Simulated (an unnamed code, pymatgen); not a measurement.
**Al₃AgP: diffraction from a script**

Wanted: positions, intensities and indices of the lines of Al3AgP. A made-up structure: cell and coordinates come from a PBEsol relaxation of a made-up starting structure.

Library: pymatgen 2026.9.24; kinematic powder X-ray diffraction, neutral independent atoms without anomalous dispersion, Lorentz-polarisation factor of an unpolarised beam without monochromator. For the neutron runs: kinematic powder neutron diffraction, constant wavelength, bound coherent scattering lengths of natural elements, Lorentz factor 1/(sin² θ cos θ), nuclear scattering alone.

## Run 1: X-rays of λ = 0.7293 Å

POSCAR:

```
sample
1.0
    4.6582493800     0.0000000000     0.0000000000
    0.0000000000     4.6582493800     0.0000000000
    0.0000000000     0.0000000000     4.6582493800
Ag P Al
1 1 3
Direct
0.00000000 0.00000000 0.00000000
0.50000000 0.50000000 0.50000000
0.50000000 0.00000000 0.50000000
0.50000000 0.50000000 0.00000000
0.00000000 0.50000000 0.50000000
```

Contents of run.py:

```python
from pymatgen.analysis.diffraction.xrd import XRDCalculator
from pymatgen.core import Structure

s = Structure.from_file("POSCAR")
print(s.composition.formula, "|", len(s), "sites | density %.3f g/cm^3" % s.density)
calc = XRDCalculator(wavelength=0.7293)
pat = calc.get_pattern(s, two_theta_range=(0, 55))
print("two_theta,d_spacing,intensity,reflections")
for tt, d, i, hkls in zip(pat.x, pat.d_hkls, pat.y, pat.hkls):
    if i < 0.5:
        continue
    print(f"{tt:.3f},{d:.4f},{i:.2f}," + " ".join("(" + " ".join(map(str, h["hkl"])) + ")x%d" % h["multiplicity"] for h in hkls))
```

```console
$ python run.py
```

```text
Al3 Ag1 P1 | 5 sites | density 3.611 g/cm^3
two_theta,d_spacing,intensity,reflections
8.979,4.6582,21.39,(1 0 0)x6
12.712,3.2939,100.00,(1 1 0)x12
15.585,2.6894,77.54,(1 1 1)x8
18.015,2.3291,74.24,(2 0 0)x6
20.162,2.0832,13.41,(2 1 0)x24
22.110,1.9017,44.04,(2 1 1)x24
25.584,1.6469,53.66,(2 2 0)x12
27.165,1.5527,6.72,(2 2 1)x24 (3 0 0)x6
28.665,1.4731,19.74,(3 1 0)x24
30.096,1.4045,34.94,(3 1 1)x24
31.468,1.3447,18.86,(2 2 2)x8
32.788,1.2920,2.86,(3 2 0)x24
34.063,1.2450,22.82,(3 2 1)x48
36.495,1.1646,8.68,(4 0 0)x6
37.660,1.1298,3.61,(4 1 0)x24 (3 2 2)x24
38.795,1.0980,11.29,(4 1 1)x24 (3 3 0)x12
39.902,1.0687,13.28,(3 3 1)x24
40.985,1.0416,23.09,(4 2 0)x24
42.044,1.0165,2.54,(4 2 1)x48
43.082,0.9931,5.36,(3 3 2)x24
45.101,0.9509,16.16,(4 2 2)x24
46.084,0.9316,1.21,(5 0 0)x6 (4 3 0)x24
47.051,0.9136,11.99,(5 1 0)x24 (4 3 1)x48
48.003,0.8965,8.71,(5 1 1)x24 (3 3 3)x8
49.865,0.8650,2.30,(5 2 0)x24 (4 3 2)x48
50.778,0.8505,6.16,(5 2 1)x48
52.568,0.8235,4.44,(4 4 0)x12
53.447,0.8109,1.26,(5 2 2)x24 (4 4 1)x24
54.317,0.7989,4.88,(5 3 0)x24 (4 3 3)x24
```

Time and hardware: 1.9 s on 4 threads of Arm Neoverse V1 (shared host), peak memory 0.2 GiB.

29 lines are printed; the strongest is 110 at 12.71° (d = 3.294 Å).

## Run 2: neutrons of λ = 1.1545 Å

Changes to run.py:

```diff
@@ -1 +1 @@
-from pymatgen.analysis.diffraction.xrd import XRDCalculator
+from pymatgen.analysis.diffraction.neutron import NDCalculator
@@ -6,2 +6,2 @@
-calc = XRDCalculator(wavelength=0.7293)
-pat = calc.get_pattern(s, two_theta_range=(0, 55))
+calc = NDCalculator(wavelength=1.1545)
+pat = calc.get_pattern(s, two_theta_range=(1, 100))
```

```console
$ python run.py
```

```text
Al3 Ag1 P1 | 5 sites | density 3.611 g/cm^3
two_theta,d_spacing,intensity,reflections
14.237,4.6582,5.82,(1 0 0)x6
20.186,3.2939,48.03,(1 1 0)x12
24.788,2.6894,46.19,(1 1 1)x8
28.699,2.3291,96.67,(2 0 0)x6
32.174,2.0832,4.81,(2 1 0)x24
35.341,1.9017,33.09,(2 1 1)x24
41.036,1.6469,100.00,(2 2 0)x12
43.648,1.5527,3.46,(2 2 1)x24 (3 0 0)x6
46.142,1.4731,20.56,(3 1 0)x24
48.535,1.4045,40.49,(3 1 1)x24
50.843,1.3447,46.09,(2 2 2)x8
53.077,1.2920,1.99,(3 2 0)x24
55.248,1.2450,30.50,(3 2 1)x48
59.429,1.1646,26.96,(4 0 0)x6
61.452,1.1298,3.16,(4 1 0)x24 (3 2 2)x24
63.437,1.0980,18.53,(4 1 1)x24 (3 3 0)x12
65.388,1.0687,25.39,(3 3 1)x24
67.309,1.0416,90.01,(4 2 0)x24
69.204,1.0165,2.67,(4 2 1)x48
71.075,0.9931,10.57,(3 3 2)x24
74.758,0.9509,78.57,(4 2 2)x24
76.574,0.9316,1.47,(5 0 0)x6 (4 3 0)x24
78.376,0.9136,28.16,(5 1 0)x24 (4 3 1)x48
80.168,0.8965,26.21,(5 1 1)x24 (3 3 3)x8
83.723,0.8650,3.21,(5 2 0)x24 (4 3 2)x48
85.490,0.8505,17.17,(5 2 1)x48
89.014,0.8235,32.83,(4 4 0)x12
90.774,0.8109,1.99,(5 2 2)x24 (4 4 1)x24
92.534,0.7989,16.10,(5 3 0)x24 (4 3 3)x24
94.297,0.7874,34.12,(5 3 1)x48
96.064,0.7764,77.81,(4 4 2)x24 (6 0 0)x6
97.837,0.7658,0.95,(6 1 0)x24
[... 1 lines left out ...]
```

Run time: 1.5 s on 4 threads of Arm Neoverse V1, on a shared host, peak memory 0.2 GiB.

33 lines are printed; the strongest is 220 at 41.04° (d = 1.647 Å).

## Run 3: Cu Kα1 X-rays, λ = 1.54056 Å

File run.py:

```python
from pymatgen.analysis.diffraction.xrd import XRDCalculator
from pymatgen.core import Lattice, Structure

s = Structure.from_spacegroup(
    "Pm-3m", Lattice.cubic(4.65825),
    ["Ag", "P", "Al"],
    [[0, 0, 0],
     [0.5, 0.5, 0.5],
     [0.5, 0, 0.5]], tol=1e-3)
print(s.composition.formula, "|", len(s), "sites | density %.3f g/cm^3" % s.density)
calc = XRDCalculator(wavelength="CuKa1")
pat = calc.get_pattern(s, two_theta_range=(0, 80))
print("two_theta,d_spacing,intensity,reflections")
for tt, d, i, hkls in zip(pat.x, pat.d_hkls, pat.y, pat.hkls):
    if i < 1:
        continue
    print(f"{tt:.3f},{d:.4f},{i:.2f}," + " ".join("(" + " ".join(map(str, h["hkl"])) + ")x%d" % h["multiplicity"] for h in hkls))
```

```console
$ python run.py
```

```text
Al3 Ag1 P1 | 5 sites | density 3.611 g/cm^3
two_theta,d_spacing,intensity,reflections
19.036,4.6582,22.07,(1 0 0)x6
27.048,3.2939,100.00,(1 1 0)x12
33.286,2.6894,75.23,(1 1 1)x8
38.625,2.3291,69.95,(2 0 0)x6
43.401,2.0832,12.28,(2 1 0)x24
47.788,1.9017,39.31,(2 1 1)x24
55.771,1.6469,45.75,(2 2 0)x12
59.481,1.5527,5.62,(3 0 0)x6 (2 2 1)x24
63.055,1.4731,16.27,(3 1 0)x24
66.519,1.4045,28.47,(3 1 1)x24
69.894,1.3447,15.26,(2 2 2)x8
73.198,1.2920,2.31,(3 2 0)x24
76.445,1.2450,18.50,(3 2 1)x48
```

It took 1.3 s on 4 threads of Arm Neoverse V1, on a shared host, peak memory 0.19 GiB.

13 lines are printed; the strongest is 110 at 27.05° (d = 3.294 Å).

**Reading.** The cell of run 1 is cubic, Pm-3m. In the true structure no condition holds for general hkl: the lattice is primitive. The space group sets no further condition on zones or rows. Absences alone leave P23, Pm-3, P432, P-43m and Pm-3m; intensities must choose among them.

[Logs are printed without paths, hosts, clocks, repeated set-up lines and the standing remarks that a program may print on its own settings, such as how far it seeks lower states.]

[A formula made up here can match a known compound.]
